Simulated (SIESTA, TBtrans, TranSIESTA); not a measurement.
**Green-function transport: 3 layers of NaF(001) between Nb(100) leads (relaxed at zero bias, lead layers held)**

A study of how the conductance of 3 layers of NaF(001) between Nb(100) leads (relaxed at zero bias, lead layers held) changes with the level of theory. The current runs along the third cell vector; the first and last atoms are layers of the leads.

Method: PBE, numerical atomic orbitals (DZP), PseudoDojo norm-conserving files converted to PSML; other levels are named step by step, in the first sound run; inputs show where later runs differ, in SIESTA 5.4.2, TranSIESTA 5.4.2 and TBtrans 5.4.2.

## (1) Set-up

The cell holds 19 atoms: 13 Nb, 3 F and 3 Na. Cell: a = 3.320 Å, b = 3.320 Å, c = 29.520 Å, α = 90.0°, β = 90.0°, γ = 90.0°. Regions: left electrode layer, 4 atoms (4 Nb); scattering region, 11 atoms (5 Nb, 3 F and 3 Na); right electrode layer, 4 atoms (4 Nb). The structure's axis is c.

## (2) Relaxing the channel

Contact distances set the coupling to the leads, so they are relaxed before any transport step; the lead layers are held so that they stay copies of the electrode cell.

Input file RELAX.fdf:

```
SystemLabel RELAX
NumberOfAtoms 19
NumberOfSpecies 3
%block ChemicalSpeciesLabel
  1 41 Nb
  2 9 F
  3 11 Na
%endblock ChemicalSpeciesLabel
LatticeConstant 1.0 Ang
%block LatticeVectors
  3.320000 0.000000 0.000000
  0.000000 3.320000 0.000000
  0.000000 0.000000 29.520000
%endblock LatticeVectors
AtomicCoordinatesFormat Ang
%block AtomicCoordinatesAndAtomicSpecies
  0.000000 0.000000 0.830000 1
  1.660000 1.660000 2.490000 1
  0.000000 0.000000 4.150000 1
  1.660000 1.660000 5.810000 1
  0.000000 0.000000 7.470000 1
  1.660000 1.660000 9.130000 1
  1.660000 1.660000 11.630000 2
  0.000000 0.000000 11.630000 3
  0.000000 0.000000 13.930000 2
  1.660000 1.660000 13.930000 3
  1.660000 1.660000 16.230000 2
  0.000000 0.000000 16.230000 3
  1.660000 1.660000 18.730000 1
  0.000000 0.000000 20.390000 1
  1.660000 1.660000 22.050000 1
  0.000000 0.000000 23.710000 1
  1.660000 1.660000 25.370000 1
  0.000000 0.000000 27.030000 1
  1.660000 1.660000 28.690000 1
%endblock AtomicCoordinatesAndAtomicSpecies
XC.Functional GGA
XC.Authors PBE
PAO.BasisSize DZP
PAO.EnergyShift 0.01 Ry
PAO.SplitNorm 0.15
Mesh.Cutoff 250 Ry
ElectronicTemperature 800 K
Spin non-polarized
MaxSCFIterations 70
SCF.MustConverge true
SCF.DM.Tolerance 0.001
SCF.H.Tolerance 0.01 eV
SCF.Mixer.Method Pulay
SCF.Mixer.Weight 0.05
SCF.Mixer.History 10
WriteMullikenPop 1
%block kgrid.MonkhorstPack
  6 0 0 0.0
  0 6 0 0.0
  0 0 2 0.0
%endblock kgrid.MonkhorstPack
Diag.ParallelOverK true
MD.TypeOfRun Broyden
MD.Steps 16
MD.MaxForceTol 0.08 eV/Ang
MD.MaxDispl 0.15 Ang
Geometry.Must.Converge false
WriteForces true
WriteMDXmol true
%block Geometry.Constraints
  atom [1 -- 4]
  atom [16 -- 19]
%endblock Geometry.Constraints
```

Started as:

```bash
> OMP_NUM_THREADS=1 mpirun -n 4 siesta RELAX.fdf > relax.out
```

Log:

```text
[set-up: chosen lines alone; mixer, timer, moment and ruler lines and repeats of a warning are left out throughout]
                           *  WELCOME TO SIESTA  *
reinit: Reading from file RELAX.fdf
reinit: System Label: RELAX
Semicore shell(s) with  8 electrons included in the valence for Nb
Semicore shell(s) with  8 electrons included in the valence for Na
%block PAO.Basis                 # Define Basis set
# WARNING: This information might be incomplete!
Nb                    5                    # Species label, number of l-shells
 n=4   0   1                         # n, l, Nzeta
   3.051
   1.000
 n=5   0   2                         # n, l, Nzeta
   7.969      5.996
   1.000      1.000
 n=4   1   1                         # n, l, Nzeta
   3.497
   1.000
 n=5   1   1                         # n, l, Nzeta
   7.969
   1.000
 n=4   2   2                         # n, l, Nzeta
   6.142      4.248
   1.000      1.000
F                     2                    # Species label, number of l-shells
 n=2   0   2                         # n, l, Nzeta
   3.215      2.050
   1.000      1.000
 n=2   1   2 P   1                   # n, l, Nzeta, Polarization, NzetaPol
   3.929      2.489
   1.000      1.000
Na                    4                    # Species label, number of l-shells
 n=2   0   1                         # n, l, Nzeta
   2.609
   1.000
 n=3   0   2                         # n, l, Nzeta
   8.808      6.635
   1.000      1.000
 n=2   1   1                         # n, l, Nzeta
   3.003
   1.000
 n=3   1   1                         # n, l, Nzeta
   8.808
   1.000
%endblock PAO.Basis
siesta: System type = bulk
initatomlists: Number of atoms, orbitals, and projectors:     19   313   297
redata: Spin configuration                          = none
redata: Mesh Cutoff                                 =   250.0000 Ry
redata: Max. number of SCF Iter                     =       70
Total number of electrons:   217.000000
siesta: k-grid: Number of k-points = 46
  [ 1 -- 4 ]
  [ 16 -- 19 ]
                        Begin Broyden opt. move =      0
Attempting to read DM from file... Failed...
InitMesh: MESH = 32 x 32 x 288 = 294912
InitMesh: Mesh cutoff (required, used) =   250.000   256.759 Ry
[...]
iscf     Eharris(eV)        E_KS(eV)     FreeEng(eV)     dDmax    Ef(eV) dHmax(eV)
   scf:    1   -27531.729273   -27701.343132   -27701.564211  0.521322 -2.994061 45.792072
   scf:    2   -19232.281022   -25148.236073   -25148.483336  1.216986 -2.336323392.952365
   scf:    3   -27627.466460   -27755.658495   -27755.902281  1.065842 -2.956139 14.002510
   scf:    4   -27757.091790   -27759.035934   -27759.295058  0.081199 -2.997692 11.598888
   scf:    5   -27634.720564   -27717.635907   -27717.979363  0.225069 -3.308319 51.148389
   scf:    6   -27780.032208   -27765.073382   -27765.372529  0.180542 -3.382314 12.359695
   scf:    7   -27766.363647   -27765.961468   -27766.257615  0.017716 -3.408749 10.636187
   scf:    8   -27152.552984   -27553.718329   -27554.059556  0.287283 -3.924716 98.917447
   scf:    9   -27450.074227   -27503.209458   -27503.548313  0.040230 -3.928504109.755524
   scf:   10   -26756.285531   -27580.799374   -27581.023029  0.674146 -4.067527 92.427715
   scf:   11   -27805.570550   -27711.419683   -27711.642372  0.100847 -4.026036 52.882626
   scf:   12   -27768.226653   -27742.639796   -27742.865102  0.043518 -3.981465 36.951276
[... 311 or more further cycles, with the geometry moves between them ...]
   scf:   20   -27772.635116   -27770.593352   -27770.842939  0.030548 -3.931722  7.707486
   scf:   21   -27769.891660   -27770.380425   -27770.629789  0.012913 -3.965077  7.850347
   scf:   22   -27767.335681   -27769.558767   -27769.806846  0.030345 -3.922024 11.855122
   scf:   23   -27772.257212   -27771.564419   -27771.815179  0.029841 -3.908513  2.552076
   scf:   24   -27771.709292   -27771.695399   -27771.948551  0.010481 -3.900800  0.198485
   scf:   25   -27771.692602   -27771.694581   -27771.947544  0.001164 -3.903579  0.353498
   scf:   26   -27771.694091   -27771.696027   -27771.949511  0.002386 -3.903027  0.118933
   scf:   27   -27771.696474   -27771.696372   -27771.949811  0.000773 -3.903301  0.033861
   scf:   28   -27771.696494   -27771.696473   -27771.949937  0.002111 -3.903468  0.037382
   scf:   29   -27771.696201   -27771.696379   -27771.949968  0.000351 -3.903148  0.029966
   scf:   30   -27771.696472   -27771.696437   -27771.949991  0.000435 -3.903451  0.010818
   scf:   31   -27771.696417   -27771.696427   -27771.949996  0.000237 -3.903400  0.008629
SCF Convergence by DM+H criterion
max |DM_out - DM_in|         :     0.0002373120
max |H_out - H_in|      (eV) :     0.0086287990
SCF cycle converged after 31 iterations
[...]
siesta: E_KS(eV) =           -27771.6964
[...]
Max    0.062469    constrained
[...]
outcoor: Relaxed atomic coordinates (Ang):
[...]
siesta: Final energy (eV):
siesta:  Band Struct. =   -5800.126873
siesta:       Kinetic =    9994.581670
siesta:       Hartree =    6456.419181
siesta:         Edftu =       0.000000
siesta:       Eso     =       0.000000
siesta:    Ext. field =       0.000000
siesta:         Exch. =   -5250.316459
siesta:         Corr. =    -377.834069
siesta:     Bulk bias =       0.000000
siesta:   Exch.-corr. =   -5628.150528
siesta:  Ion-electron =  -23984.536645
siesta:       Ion-ion =  -14610.010106
siesta:       Ekinion =       0.000000
siesta: D3 dispersion =       0.000000
siesta:         Total =  -27771.696427
siesta:         Fermi =      -3.903400
siesta: Atomic forces (eV/Ang):
siesta:      1   -0.000000   -0.000000   -0.160605
siesta:      2    0.000000   -0.000000    0.257288
siesta:      3   -0.000000   -0.000000   -0.361704
siesta:      4    0.000000   -0.000000    0.225508
siesta:      5   -0.000000   -0.000000    0.003856
siesta:      6   -0.000000   -0.000000    0.019678
siesta:      7   -0.000000   -0.000000   -0.053645
siesta:      8    0.000000   -0.000001   -0.041960
siesta:      9    0.000000    0.000000    0.003804
siesta:     10    0.000001   -0.000001   -0.000422
siesta:     11   -0.000000   -0.000000    0.030972
siesta:     12   -0.000000    0.000000    0.062469
siesta:     13   -0.000000    0.000000    0.008974
siesta:     14    0.000000    0.000000    0.027479
siesta:     15   -0.000000   -0.000000    0.044088
siesta:     16    0.000000    0.000000    0.136389
siesta:     17   -0.000000   -0.000000   -0.295091
siesta:     18   -0.000000   -0.000000    0.089106
siesta:     19    0.000000    0.000000    0.039390
siesta: ----------------------------------------
siesta:    Tot    0.000001   -0.000001    0.035574
[...]
WARNING: BASIS_ENTHALPY and BASIS_HARRIS_ENTHALPY files are deprecated. They will be removed in future releases.
[...]
Mulliken Atomic Populations:
Atom #   charge [q] valence [e]  Species
     1     0.000118   12.999882  Nb
     2     0.004014   12.995986  Nb
     3    -0.010610   13.010610  Nb
     4     0.005765   12.994235  Nb
     5    -0.041159   13.041159  Nb
     6     0.046355   12.953645  Nb
     7    -0.352873    7.352873  F
     8     0.336443    8.663557  Na
     9    -0.413700    7.413700  F
    10     0.432279    8.567721  Na
    11    -0.354495    7.354495  F
    12     0.343438    8.656562  Na
    13     0.040118   12.959882  Nb
    14    -0.037356   13.037356  Nb
    15     0.003460   12.996540  Nb
    16    -0.009115   13.009115  Nb
    17     0.003810   12.996190  Nb
    18    -0.001241   13.001241  Nb
    19     0.004748   12.995252  Nb
--------------------
 Total    -0.000000
[...]
Job completed
Job completed
```

It took 14 min on 4 MPI ranks of Arm Neoverse V2, shared host; peak memory 1.1 GiB.

Relaxation path:

```tsv
step	energy less that of the first step (eV)
1	0.0000
2	-0.0768
3	-0.2278
4	-0.1637
5	-0.1793
6	-0.1988
7	-0.1619
8	-0.1351
9	-0.1505
10	-0.2407
11	-0.2423
12	-0.2744
13	-0.2850
14	-0.2843
15	-0.2781
```

The atoms that moved most (Å):

```tsv
atom	dx	dy	dz	length
Nb6	0.000	0.000	-0.160	0.160
Na8	0.000	0.000	-0.149	0.149
F7	0.000	0.000	-0.129	0.129
Na12	0.000	0.000	0.127	0.127
F11	0.000	0.000	0.118	0.118
Nb13	0.000	0.000	0.116	0.116
Nb14	0.000	0.000	-0.070	0.070
Nb15	0.000	0.000	-0.049	0.049
```

The relaxed structure:

```xyz
19
Lattice="3.3200 0.0000 0.0000 0.0000 3.3200 0.0000 0.0000 0.0000 29.5200" Properties=species:S:1:pos:R:3 pbc="T T T"
Nb    0.0000    0.0000    0.8300
Nb    1.6600    1.6600    2.4900
Nb    0.0000    0.0000    4.1500
Nb    1.6600    1.6600    5.8100
Nb    0.0000    0.0000    7.5002
Nb    1.6600    1.6600    8.9704
F     1.6600    1.6600   11.5013
Na    0.0000    0.0000   11.4812
F     0.0000    0.0000   13.9341
Na    1.6600    1.6600   13.9364
F     1.6600    1.6600   16.3483
Na    0.0000    0.0000   16.3569
Nb    1.6600    1.6600   18.8464
Nb    0.0000    0.0000   20.3203
Nb    1.6600    1.6600   22.0005
Nb    0.0000    0.0000   23.7100
Nb    1.6600    1.6600   25.3700
Nb    0.0000    0.0000   27.0300
Nb    1.6600    1.6600   28.6900
```

Numbers from this step:

| Item | Value |
| --- | --- |
| free energy | -27771.9500 eV |
| Fermi energy | -3.903 eV |
| orbitals | 313 |
| largest force component on a free atom | 0.06247 eV/Å |
| geometry steps | 16 |

The path lists 15 of the run's 16 geometries; the energy of the last one is missing from the table. From the first geometry to the last the energy changes by -0.287 eV.

## (3) Bulk run of the lead

This step: PBE, numerical atomic orbitals (DZP), PseudoDojo norm-conserving files converted to PSML; periodic bulk run (SIESTA 5.4.2).

System of this step: principal layer of the lead. The structure is cubic, space group Im-3m (No. 229). Conventional cell: a = 3.320 Å, b = 3.320 Å, c = 3.320 Å, α = 90.00°, β = 90.00°, γ = 90.00°. Nb has 8 Nb at 2.88 Å nearest.

First the electrode alone: a periodic run of one principal layer, saved for the self-energies. Its Fermi level is the reference for all that follows.

Input file ELEC.fdf:

```
SystemLabel ELEC
NumberOfAtoms 4
NumberOfSpecies 3
%block ChemicalSpeciesLabel
  1 41 Nb
  2 9 F
  3 11 Na
%endblock ChemicalSpeciesLabel
LatticeConstant 1.0 Ang
%block LatticeVectors
  3.320000 0.000000 0.000000
  0.000000 3.320000 0.000000
  0.000000 0.000000 6.640000
%endblock LatticeVectors
AtomicCoordinatesFormat Ang
%block AtomicCoordinatesAndAtomicSpecies
  0.000000 0.000000 0.830000 1
  1.660000 1.660000 2.490000 1
  0.000000 0.000000 4.150000 1
  1.660000 1.660000 5.810000 1
%endblock AtomicCoordinatesAndAtomicSpecies
XC.Functional GGA
XC.Authors PBE
PAO.BasisSize DZP
PAO.EnergyShift 0.01 Ry
PAO.SplitNorm 0.15
Mesh.Cutoff 300 Ry
ElectronicTemperature 300 K
Spin non-polarized
MaxSCFIterations 200
SCF.MustConverge true
SCF.DM.Tolerance 0.0001
SCF.H.Tolerance 0.001 eV
SCF.Mixer.Method Pulay
SCF.Mixer.Weight 0.05
SCF.Mixer.History 10
WriteMullikenPop 1
%block kgrid.MonkhorstPack
  8 0 0 0.0
  0 8 0 0.0
  0 0 14 0.0
%endblock kgrid.MonkhorstPack
Diag.ParallelOverK true
TS.HS.Save true
TS.DE.Save true
```

Started as:

```bash
> OMP_NUM_THREADS=1 mpirun -n 4 siesta ELEC.fdf > dzp.lead.out
```

Log:

```text
[set-up: chosen lines alone; mixer, timer, moment and ruler lines and repeats of a warning are left out throughout]
                           *  WELCOME TO SIESTA  *
reinit: Reading from file ELEC.fdf
reinit: System Label: ELEC
Semicore shell(s) with  8 electrons included in the valence for Nb
Semicore shell(s) with  8 electrons included in the valence for Na
%block PAO.Basis                 # Define Basis set
# WARNING: This information might be incomplete!
Nb                    5                    # Species label, number of l-shells
 n=4   0   1                         # n, l, Nzeta
   3.051
   1.000
 n=5   0   2                         # n, l, Nzeta
   7.969      5.996
   1.000      1.000
 n=4   1   1                         # n, l, Nzeta
   3.497
   1.000
 n=5   1   1                         # n, l, Nzeta
   7.969
   1.000
 n=4   2   2                         # n, l, Nzeta
   6.142      4.248
   1.000      1.000
F                     2                    # Species label, number of l-shells
 n=2   0   2                         # n, l, Nzeta
   3.215      2.050
   1.000      1.000
 n=2   1   2 P   1                   # n, l, Nzeta, Polarization, NzetaPol
   3.929      2.489
   1.000      1.000
Na                    4                    # Species label, number of l-shells
 n=2   0   1                         # n, l, Nzeta
   2.609
   1.000
 n=3   0   2                         # n, l, Nzeta
   8.808      6.635
   1.000      1.000
 n=2   1   1                         # n, l, Nzeta
   3.003
   1.000
 n=3   1   1                         # n, l, Nzeta
   8.808
   1.000
%endblock PAO.Basis
siesta: System type = bulk
initatomlists: Number of atoms, orbitals, and projectors:      4    76    72
redata: Spin configuration                          = none
redata: Mesh Cutoff                                 =   300.0000 Ry
redata: Max. number of SCF Iter                     =      200
Total number of electrons:    52.000000
siesta: k-grid: Number of k-points = 488
Attempting to read DM from file... Failed...
InitMesh: MESH = 36 x 36 x 72 = 93312
InitMesh: Mesh cutoff (required, used) =   300.000   324.961 Ry
[...]
iscf     Eharris(eV)        E_KS(eV)     FreeEng(eV)     dDmax    Ef(eV) dHmax(eV)
   scf:    1    -6754.070639    -6773.081475    -6773.093481  0.526254 -3.114716  5.686285
   scf:    2    -6774.182425    -6773.636657    -6773.648415  0.037986 -3.201738  5.223705
   scf:    3    -6778.350774    -6776.643032    -6776.654713  0.345090 -4.168446  0.108841
   scf:    4    -6776.640636    -6776.643887    -6776.656097  0.016405 -4.121318  0.179171
   scf:    5    -6776.647323    -6776.646011    -6776.658096  0.006923 -4.192911  0.007949
   scf:    6    -6776.646003    -6776.646008    -6776.658097  0.000390 -4.187787  0.004258
   scf:    7    -6776.646025    -6776.646017    -6776.658099  0.000296 -4.189107  0.000331
mix: Pulay -- inversion failed, > SVD [rank/size] 3 / 6
   scf:    8    -6776.646017    -6776.646017    -6776.658099  0.000004 -4.189087  0.000284
SCF Convergence by DM+H criterion
max |DM_out - DM_in|         :     0.0000039908
max |H_out - H_in|      (eV) :     0.0002842325
SCF cycle converged after 8 iterations
[...]
siesta: E_KS(eV) =            -6776.6460
[...]
Max    0.000000    constrained
[...]
siesta: Final energy (eV):
siesta:  Band Struct. =   -1416.635031
siesta:       Kinetic =    1967.028169
siesta:       Hartree =     814.526539
siesta:         Edftu =       0.000000
siesta:       Eso     =       0.000000
siesta:    Ext. field =       0.000000
siesta:         Exch. =   -1319.480680
siesta:         Corr. =     -99.450600
siesta:     Bulk bias =       0.000000
siesta:   Exch.-corr. =   -1418.931280
siesta:  Ion-electron =   -3940.577686
siesta:       Ion-ion =   -4198.691760
siesta:       Ekinion =       0.000000
siesta: D3 dispersion =       0.000000
siesta:         Total =   -6776.646017
siesta:         Fermi =      -4.189087
[...]
WARNING: BASIS_ENTHALPY and BASIS_HARRIS_ENTHALPY files are deprecated. They will be removed in future releases.
[...]
Mulliken Atomic Populations:
Atom #   charge [q] valence [e]  Species
     1     0.000000   13.000000  Nb
     2    -0.000000   13.000000  Nb
     3     0.000000   13.000000  Nb
     4    -0.000000   13.000000  Nb
--------------------
 Total     0.000000
[...]
Job completed
Job completed
```

The job ended after 12 s (4 MPI ranks; peak memory 0.77 GiB).

Numbers from this step:

```
free energy                                    : -6776.6581 eV
Fermi energy                                   : -4.189 eV
orbitals                                       : 76
largest coupling past the next principal layer : 0 eV
```

SIESTA lists orbital radii in bohr. The longest on the lead's atoms, 7.97 bohr, is 4.22 Å, so two such orbitals overlap up to 8.43 Å; the nearest atoms of layers two apart are 8.63 Å apart. The projectors of the pseudopotentials let the Hamiltonian reach a little farther than the overlap.

The open system couples each principal layer to its neighbours alone. The stored Hamiltonian has no element past the next layer.

(Part 1 of 4 ends here.)

[Logs are printed without paths, hosts, clocks, repeated set-up lines and the standing remarks that a program may print on its own settings, such as how far it seeks lower states.]

[Hosts, paths, dates, database ids (printed as entryN), source tags and the programs' standing remarks are cut or masked in the printed files.]

[The hand estimate by Mott's formula is printed only where it lies within 25 % of the full integral.]
